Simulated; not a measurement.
# Squeezing and shearing antifluorite-type Li2S, displaced supercell (96 atoms)

Aim: relax antifluorite-type Li2S, displaced supercell (96 atoms), then change its volume and shape to read moduli from the stress.

Main program and level: unnamed code; Kohn-Sham DFT, PBE, PAW (set soft_2), plane waves.

## Step 1: Starting point

The cell holds 96 atoms: 32 S and 64 Li. Cell: a = 11.420 Å, b = 11.420 Å, c = 11.420 Å, α = 90.0°, β = 90.0°, γ = 90.0°. It derives from Li2S (fluorite-type), repeated 2×2×2. Antifluorite-type Li2S (a = 5.71 Å), 2 x 2 x 2 conventional cells; every coordinate displaced by a Gaussian of 0.09 Å.

What the set-up can't give: The Brillouin zone is sampled at Γ only.

## Step 2: Single point at the start

A single point comes first, to see the forces before anything moves.

input.yaml

```yaml
crystal:
  lattice:
    - [11.42, 0.0, 0.0]
    - [0.0, 11.42, 0.0]
    - [0.0, 0.0, 11.42]
  atoms:
    - { symbol: S, position: [0.00168, 0.99977, 0.00693] }
    - { symbol: Li, position: [0.12517, 0.12603, 0.12442] }
    - { symbol: Li, position: [0.37773, 0.36316, 0.38227] }
    - { symbol: S, position: [0.98747, 0.24469, 0.26176] }
    - { symbol: Li, position: [0.13092, 0.37737, 0.36905] }
    - { symbol: Li, position: [0.3741, 0.14152, 0.12945] }
    - { symbol: S, position: [0.25682, 0.99772, 0.24252] }
    - { symbol: Li, position: [0.37597, 0.12775, 0.38474] }
    - { symbol: Li, position: [0.11525, 0.37254, 0.12565] }
    - { symbol: S, position: [0.24393, 0.24363, 0.9864] }
    - { symbol: Li, position: [0.38754, 0.3897, 0.12106] }
    - { symbol: Li, position: [0.12268, 0.12128, 0.36976] }
    - { symbol: S, position: [0.99224, 0.00028, 0.48098] }
    - { symbol: Li, position: [0.13217, 0.12691, 0.61045] }
    - { symbol: Li, position: [0.36472, 0.36652, 0.87769] }
    - { symbol: S, position: [0.99525, 0.24137, 0.75379] }
    - { symbol: Li, position: [0.11847, 0.37082, 0.87204] }
    - { symbol: Li, position: [0.37354, 0.11804, 0.62598] }
    - { symbol: S, position: [0.26265, 0.0101, 0.74362] }
    - { symbol: Li, position: [0.3803, 0.11371, 0.87504] }
    - { symbol: Li, position: [0.12447, 0.37721, 0.62686] }
    - { symbol: S, position: [0.26686, 0.24414, 0.5032] }
    - { symbol: Li, position: [0.36938, 0.38284, 0.63141] }
    - { symbol: Li, position: [0.12478, 0.13076, 0.87555] }
    - { symbol: S, position: [0.99886, 0.48534, 0.999] }
    - { symbol: Li, position: [0.11824, 0.62633, 0.12548] }
    - { symbol: Li, position: [0.35475, 0.89046, 0.37667] }
    - { symbol: S, position: [0.99921, 0.75121, 0.23684] }
    - { symbol: Li, position: [0.11766, 0.87891, 0.37608] }
    - { symbol: Li, position: [0.3728, 0.63676, 0.12148] }
    - { symbol: S, position: [0.25306, 0.50375, 0.24795] }
    - { symbol: Li, position: [0.3723, 0.63623, 0.38083] }
    - { symbol: Li, position: [0.11858, 0.88356, 0.12721] }
    - { symbol: S, position: [0.24748, 0.76366, 0.01108] }
    - { symbol: Li, position: [0.37565, 0.87046, 0.12731] }
    - { symbol: Li, position: [0.12539, 0.62702, 0.37775] }
    - { symbol: S, position: [0.01297, 0.50665, 0.49141] }
    - { symbol: Li, position: [0.11714, 0.62265, 0.61078] }
    - { symbol: Li, position: [0.36854, 0.88062, 0.88035] }
    - { symbol: S, position: [0.00389, 0.75138, 0.74607] }
    - { symbol: Li, position: [0.12904, 0.87982, 0.89338] }
    - { symbol: Li, position: [0.38509, 0.63474, 0.6362] }
    - { symbol: S, position: [0.24359, 0.50009, 0.76616] }
    - { symbol: Li, position: [0.38303, 0.62428, 0.87668] }
    - { symbol: Li, position: [0.13343, 0.86849, 0.63604] }
    - { symbol: S, position: [0.25337, 0.7523, 0.50373] }
    - { symbol: Li, position: [0.36545, 0.88741, 0.62359] }
    - { symbol: Li, position: [0.11597, 0.63442, 0.86838] }
    - { symbol: S, position: [0.48721, 0.00654, 0.00486] }
    - { symbol: Li, position: [0.62682, 0.12445, 0.1352] }
    - { symbol: Li, position: [0.87575, 0.37714, 0.36572] }
    - { symbol: S, position: [0.49879, 0.24459, 0.25477] }
    - { symbol: Li, position: [0.629, 0.37075, 0.37437] }
    - { symbol: Li, position: [0.85454, 0.13369, 0.12449] }
    - { symbol: S, position: [0.75222, 0.00335, 0.24458] }
    - { symbol: Li, position: [0.87497, 0.12074, 0.37555] }
    - { symbol: Li, position: [0.62486, 0.37314, 0.12051] }
    - { symbol: S, position: [0.76288, 0.24627, 0.00243] }
    - { symbol: Li, position: [0.86715, 0.36285, 0.11352] }
    - { symbol: Li, position: [0.62636, 0.12495, 0.37982] }
    - { symbol: S, position: [0.51351, 0.01616, 0.49083] }
    - { symbol: Li, position: [0.62192, 0.12975, 0.61947] }
    - { symbol: Li, position: [0.86862, 0.37096, 0.88542] }
    - { symbol: S, position: [0.50093, 0.2509, 0.72743] }
    - { symbol: Li, position: [0.61978, 0.38073, 0.86502] }
    - { symbol: Li, position: [0.87469, 0.12778, 0.6353] }
    - { symbol: S, position: [0.74459, 0.99166, 0.7414] }
    - { symbol: Li, position: [0.87111, 0.11114, 0.86637] }
    - { symbol: Li, position: [0.63123, 0.37974, 0.63134] }
    - { symbol: S, position: [0.74313, 0.24618, 0.49836] }
    - { symbol: Li, position: [0.87935, 0.36683, 0.63184] }
    - { symbol: Li, position: [0.61833, 0.12027, 0.85924] }
    - { symbol: S, position: [0.50032, 0.49259, 0.98202] }
    - { symbol: Li, position: [0.62883, 0.63561, 0.11943] }
    - { symbol: Li, position: [0.88033, 0.87174, 0.3768] }
    - { symbol: S, position: [0.51927, 0.75759, 0.2497] }
    - { symbol: Li, position: [0.6336, 0.87476, 0.37114] }
    - { symbol: Li, position: [0.88261, 0.62747, 0.13339] }
    [... 12 atom lines left out ...]
    - { symbol: S, position: [0.74526, 0.50294, 0.74538] }
    - { symbol: Li, position: [0.87589, 0.63965, 0.86919] }
    - { symbol: Li, position: [0.6186, 0.85914, 0.60604] }
    - { symbol: S, position: [0.74291, 0.75603, 0.49661] }
    - { symbol: Li, position: [0.86863, 0.87377, 0.62179] }
    - { symbol: Li, position: [0.62759, 0.63225, 0.8645] }
kpoints:
  mp_grid: { grid: [1, 1, 1] }
hamiltonian:
  xc: pbe
scf:
  occupations: { method: fermi_dirac, width: 0.05 }
output:
  forces: true
```

On the command line:

```console
> dft run input.yaml --threads 4 --pin off --max-ram 8192MiB --backend cpu --events-out ev --progress --plain --runs-dir out
```

Numbers of over 12 decimals in the logs are rounded to 6 here.

Output:

```text
Engine: dft, x86_64-unknown-linux-gnu
Pseudopotentials: kind: paw
Pseudopotential: S, paw, valence charge 6, recommended cutoff 420 eV (normal), S.paw
Pseudopotential: Li, paw, valence charge 3, recommended cutoff 420 eV (normal), Li.paw
[... 5 lines on functional and potentials left out ...]
Crystal: 96 atoms, lattice volume = 1489.355 Å³
Basis set: ecut = 420 eV, 29039 PW (Γ), exchange–correlation on 160×160×160 points (8 copies of the dense FFT grid, shifted against one another)
Bands: 288, of which v1, the nominal top of the filled ones, is band 192 counted from 1 (191 counted from 0)
Symmetry: 1 space group operations
Space group: P1 (ITA 1), of the structure as read, at distance tolerance 1.1e-4 Å
k-points: 1
[... 5 lines on functional and potentials left out ...]
Initial density: superposition of atomic densities (neutral atoms: chi_scale 0, normalization atom), corrected by the library's trained network
Initial wavefunctions: pseudopotential atomic-orbital guess
Functional: x = pbe(κ = 0.804, μ = 0.219515), c = pbe(β = 0.066725)
SCF iter   1: F=—  HF=-42091.730762 eV  |F-HF|=—  |Δ(HF+E_count)|=         —  Δρ=4.67e-4  dr2=5.46e-3  ethr=1.77e-3  ⟨swp⟩=7.0  Hψ=1360  notcnv=0  defer=71
preconditioner: auto → Resta (q_TF=auto, 2.177 Å⁻¹)  ε∞=3.2  [insulator: Δε(μ)=3.225 eV  Ē_g=10.266 eV  σ=0.050 eV  W_gap=1.00  n_scr=250 (ndim 8)  ℏωp=15.4 eV  f_vac=0.002  D(μ)=0.00/eV (n_scr^D=0)  ε∞_Penn≈3.2]
SCF iter   2: F=—  HF=-42091.685617 eV  |F-HF|=—  |Δ(HF+E_count)|=   4.51e-2  Δρ=2.06e-4  dr2=7.72e-4  ethr=1.42e-6  ⟨swp⟩=2.0  Hψ=460  notcnv=0  defer=80
SCF iter   3: F=—  HF=-42091.686737 eV  |F-HF|=—  |Δ(HF+E_count)|=   1.12e-3  Δρ=7.98e-5  dr2=1.33e-4  ethr=2.01e-7  ⟨swp⟩=2.0  Hψ=292  notcnv=0  defer=14
automatic band count: iteration 3 solves 222 bands in place of 288: the levels show a gap, and the empty bands left out lie too high to hold charge; the band table lists the bands solved (type scf.n_extra_bands for more)
SCF iter   4: F=—  HF=-42091.686944 eV  |F-HF|=—  |Δ(HF+E_count)|=   2.07e-4  Δρ=1.72e-5  dr2=8.07e-6  ethr=3.47e-8  ⟨swp⟩=2.0  Hψ=324  notcnv=0  defer=14
SCF iter   5: F=—  HF=-42091.686834 eV  |F-HF|=—  |Δ(HF+E_count)|=   1.10e-4  Δρ=5.73e-6  dr2=7.65e-7  ethr=2.10e-9  ⟨swp⟩=2.0  Hψ=388  notcnv=0  defer=14
SCF iter   6: F=-42091.686834 eV  HF=-42091.686834 eV  |F-HF|=3.65e-8  |Δ(HF+E_count)|=   7.97e-7  Δρ=1.23e-6  dr2=3.05e-8  ethr=2.60e-11  ⟨swp⟩=4.0  Hψ=735  notcnv=0
SCF 1 converged in 6 iterations: F = -42091.686834 eV  dr2 = 3.05e-8
  greatest PAW one-centre occupation: 1.000 electrons in one spin orbital (limit 2), on the Li atom at site 53 (counted from 0), in its partial waves of l = 0
SCF converged after 6 iterations
Free energy (F): -42091.686834 eV
Harris-Foulkes:  -42091.686834 eV  (|F-HF|=3.65e-8)
Internal energy: -42091.686834 eV  (E = F + TS)
E sigma→0 (E₀):  -42091.686834 eV
Fermi energy:    4.017270 eV
--- Per-component energies (eV) ---
  E_band       = -5705.164763
  E_kinetic    = 4894.652098
  E_local      = -12003.342642  (includes V_loc(G=0)·N_el)
  E_nonlocal   = -1216.807197
  E_hartree    = 3675.138958
  E_xc         = -3848.501089
  E_vxc        = -3753.900576  (∫ρ·V_xc dr)
  E_paw        = -20560.249958  (= ΣΔE_a)
  E_vpaw       = -976.045063  (= ΣTr[D̂ρ^β])
  E_aug_tail   = 0.000963  (compensation charges beyond the density's cutoff)
  E_ewald      = -13032.577966
  E_smearing   = -0.000000  (= −TS)
  E_closure    = -0.000000  (closes the sum)
  Σ components = -42091.686834   (vs F -42091.686834, Δ=0.00e0)
--- Forces (eV/Å), atoms counted from 1 ---
  atom   1  S     -0.32639429     0.21071156    -0.44473947
  atom   2  Li    -0.12074578     0.00532352    -0.00060679
  atom   3  Li     0.17741685     0.50014414    -0.21618431
  atom   4  S      0.98458170     0.26972801    -0.72572068
  atom   5  Li    -0.03152499    -0.19708251     0.04183594
  atom   6  Li    -0.13717392    -0.34161428    -0.19480346
  atom   7  S     -0.63556177     0.49113399     0.43825136
  atom   8  Li     0.21954687    -0.22747540    -0.47793305
  atom   9  Li     0.22242752    -0.07759669     0.00647044
  atom  10  S      0.31765395     0.28988532     0.91545436
  atom  11  Li    -0.36979117    -0.25176861     0.21279873
  atom  12  Li     0.10461346     0.09837727    -0.10231427
  atom  13  S      0.63046029    -0.10372440     1.28669821
  atom  14  Li    -0.22079480    -0.13720444     0.24916650
[...]
atom  95  Li     0.16782514     0.03130900    -0.01121536
  atom  96  Li     0.10961457    -0.27709677     0.36696974
  max |Σ_I F_I| component: 2.42e-5 eV/Å
```

Elapsed: 4.9 s, on 4 threads of Intel Xeon 6975P-C (Granite Rapids), shared host; peak memory 1.6 GiB; 15 s of CPU time.

Reading the cycles: dr2 is the Hartree energy of the density residual (eV), the measure of convergence; HF is the Harris–Foulkes estimate of the energy, which meets the free energy F at convergence.

The r.m.s. force at the start is 0.41 eV/Å.

## Step 3: Cell and atoms relaxed

The cell is relaxed with the atoms, since the starting lattice needn't suit this functional.

input.yaml

```yaml
crystal:
  lattice:
    - [11.42, 0.0, 0.0]
    - [0.0, 11.42, 0.0]
    - [0.0, 0.0, 11.42]
  atoms:
    [... the 96 atom lines of step 2 ...]
kpoints:
  mp_grid: { grid: [1, 1, 1] }
hamiltonian:
  xc: pbe
scf:
  occupations: { method: fermi_dirac, width: 0.05 }
output:
  forces: true
relax:
  f_tol: 0.05
  max_steps: 150
  cell: {}
```

Output:

```text
[...]
Crystal: 96 atoms, lattice volume = 1489.355 Å³
Basis set: ecut = 420 eV, 29039 PW (Γ), exchange–correlation on 160×160×160 points (8 copies of the dense FFT grid, shifted against one another)
Bands: 288, of which v1, the nominal top of the filled ones, is band 192 counted from 1 (191 counted from 0)
Symmetry: 1 space group operations
[...]
k-points: 1
[...]
SCF iter   1: F=—  HF=-42091.730762 eV  |F-HF|=—  |Δ(HF+E_count)|=         —  Δρ=4.67e-4  dr2=5.46e-3  ethr=1.77e-3  ⟨swp⟩=7.0  Hψ=1360  notcnv=0  defer=71
[...]
SCF iter   5: F=—  HF=-42091.686833 eV  |F-HF|=—  |Δ(HF+E_count)|=   1.41e-4  Δρ=5.87e-6  dr2=7.99e-7  ethr=2.12e-9  ⟨swp⟩=2.0  Hψ=388  notcnv=0  defer=80
SCF iter   6: F=-42091.686834 eV  HF=-42091.686834 eV  |F-HF|=3.78e-8  |Δ(HF+E_count)|=   8.26e-7  Δρ=1.25e-6  dr2=3.15e-8  ethr=2.60e-11  ⟨swp⟩=4.0  Hψ=796  notcnv=0
SCF 1 converged in 6 iterations: F = -42091.686834 eV  dr2 = 3.15e-8
[...]
relax step   1: F+E_penalty+E_count = -42091.68683435 eV  Δ(F+E_penalty+E_count) = +0.000e0 eV  max|allowed force component| = 1.615e0 eV/Å  Δτ_max = 0.0000 Å  P = +0.938 GPa  Ω = 1489.355 Å³  (6 SCF iters, dr2 threshold 1.00e-7 eV, accepted)
[...]
relax step   2: F+E_penalty+E_count = -42094.97990294 eV  Δ(F+E_penalty+E_count) = -3.293e0 eV  max|allowed force component| = 7.798e-1 eV/Å  Δτ_max = 0.1948 Å  P = +0.779 GPa  Ω = 1470.799 Å³  energy of the carried Pulay correction = +2.465e-4 eV  (6 SCF iters, dr2 threshold 9.60e-6 eV, accepted)
[...]
relax step   3: F+E_penalty+E_count = -42095.93949744 eV  Δ(F+E_penalty+E_count) = -9.596e-1 eV  max|allowed force component| = 1.948e-2 eV/Å  Δτ_max = 0.1401 Å  P = +0.063 GPa  Ω = 1485.859 Å³  energy of the carried Pulay correction = +4.622e-5 eV  (6 SCF iters, dr2 threshold 9.60e-6 eV, accepted)
[...]
relax step   4: F+E_penalty+E_count = -42095.94158784 eV  Δ(F+E_penalty+E_count) = -2.090e-3 eV  max|allowed force component| = 8.264e-4 eV/Å  Δτ_max = 0.0095 Å  P = -0.002 GPa  Ω = 1488.214 Å³  energy of the carried Pulay correction = +1.507e-5 eV  (6 SCF iters, dr2 threshold 1.56e-8 eV, accepted)
[...]
relax step   5: F+E_penalty+E_count = -42095.94158099 eV  Δ(F+E_penalty+E_count) = +6.849e-6 eV  max|allowed force component| = 8.248e-4 eV/Å  Δτ_max = 0.0000 Å  P = -0.002 GPa  Ω = 1488.214 Å³  stress off target by 2.33e-3 GPa  SCF on the basis re-selected at this cell (its energy is not comparable with the rows above)  (4 SCF iters)
basis re-selected at this cell: Δ(F+E_penalty+E_count) = +6.849e-6 eV, ΔP = +0.000 GPa vs the last step (what re-selecting the basis moved, of the pressure what is left beyond the Pulay correction that the steps carried, after the strain that the cell walked since its last selection, [...]
SCF converged after 4 iterations
Free energy (F): -42095.941581 eV
[...]
Internal energy: -42095.941581 eV  (E = F + TS)
E sigma→0 (E₀):  -42095.941581 eV
Fermi energy:    4.003424 eV
[...]
Σ components = -42095.941581   (vs F -42095.941581, Δ=0.00e0)
--- Forces (eV/Å), atoms counted from 1 ---
  atom   1  S      0.00028113    -0.00023641    -0.00029830
  atom   2  Li     0.00032705    -0.00001387     0.00017590
  atom   3  Li    -0.00028419    -0.00057417    -0.00008262
  atom   4  S     -0.00012932     0.00019030    -0.00017719
[...]
atom  96  Li    -0.00006098     0.00020843     0.00032150
  max |Σ_I F_I| component: 9.28e-6 eV/Å
--- Stress (GPa, compression-positive) ---
       -0.001959       0.000225       0.000206
        0.000225      -0.002011      -0.000091
        0.000206      -0.000091      -0.001945
  P = ⅓ Tr σ = -0.0020 GPa (-0.020 kbar)
--- Relaxed structure (4 steps of the walk, 4 accepted, 1 SCFs on fresh bases) ---
  F+E_penalty+E_count = -42095.94158099 eV   max|allowed force component| = 8.248e-4 eV/Å   (the final SCF, on the basis selected at the relaxed cell)
  cell:  # Å, volume = 1488.2139 Å³
    - [11.417080, -4.307207429967677e-5, -3.938094607195352e-5]
    - [-4.307207429967677e-5, 11.417089, 1.213769697037037e-5]
    - [-3.938094607195352e-5, 1.213769697037037e-5, 11.417077]
  atoms:
    - { symbol: S, position: [-0.000702931, 1.000733, -0.000931635] }
    - { symbol: Li, position: [0.124286, 0.125739, 0.124052] }
    - { symbol: Li, position: [0.374330, 0.375781, 0.374084] }
    - { symbol: S, position: [0.999306, 0.250727, 0.249055] }
[...]
- { symbol: Li, position: [0.624311, 0.625721, 0.874065] }
```

The job ended after 23 s (4 threads; peak memory 1.6 GiB).

The relaxation converged after 4 steps, with a largest force component of 8.2e-4 eV/Å.

[end of part 1 of 3]

[Logs are printed without paths, hosts, clocks, repeated set-up lines and the standing remarks that a program may print on its own settings, such as how far it seeks lower states.]

[Hosts, paths, dates, database ids (printed as entryN), source tags and the programs' standing remarks are cut or masked in the printed files.]
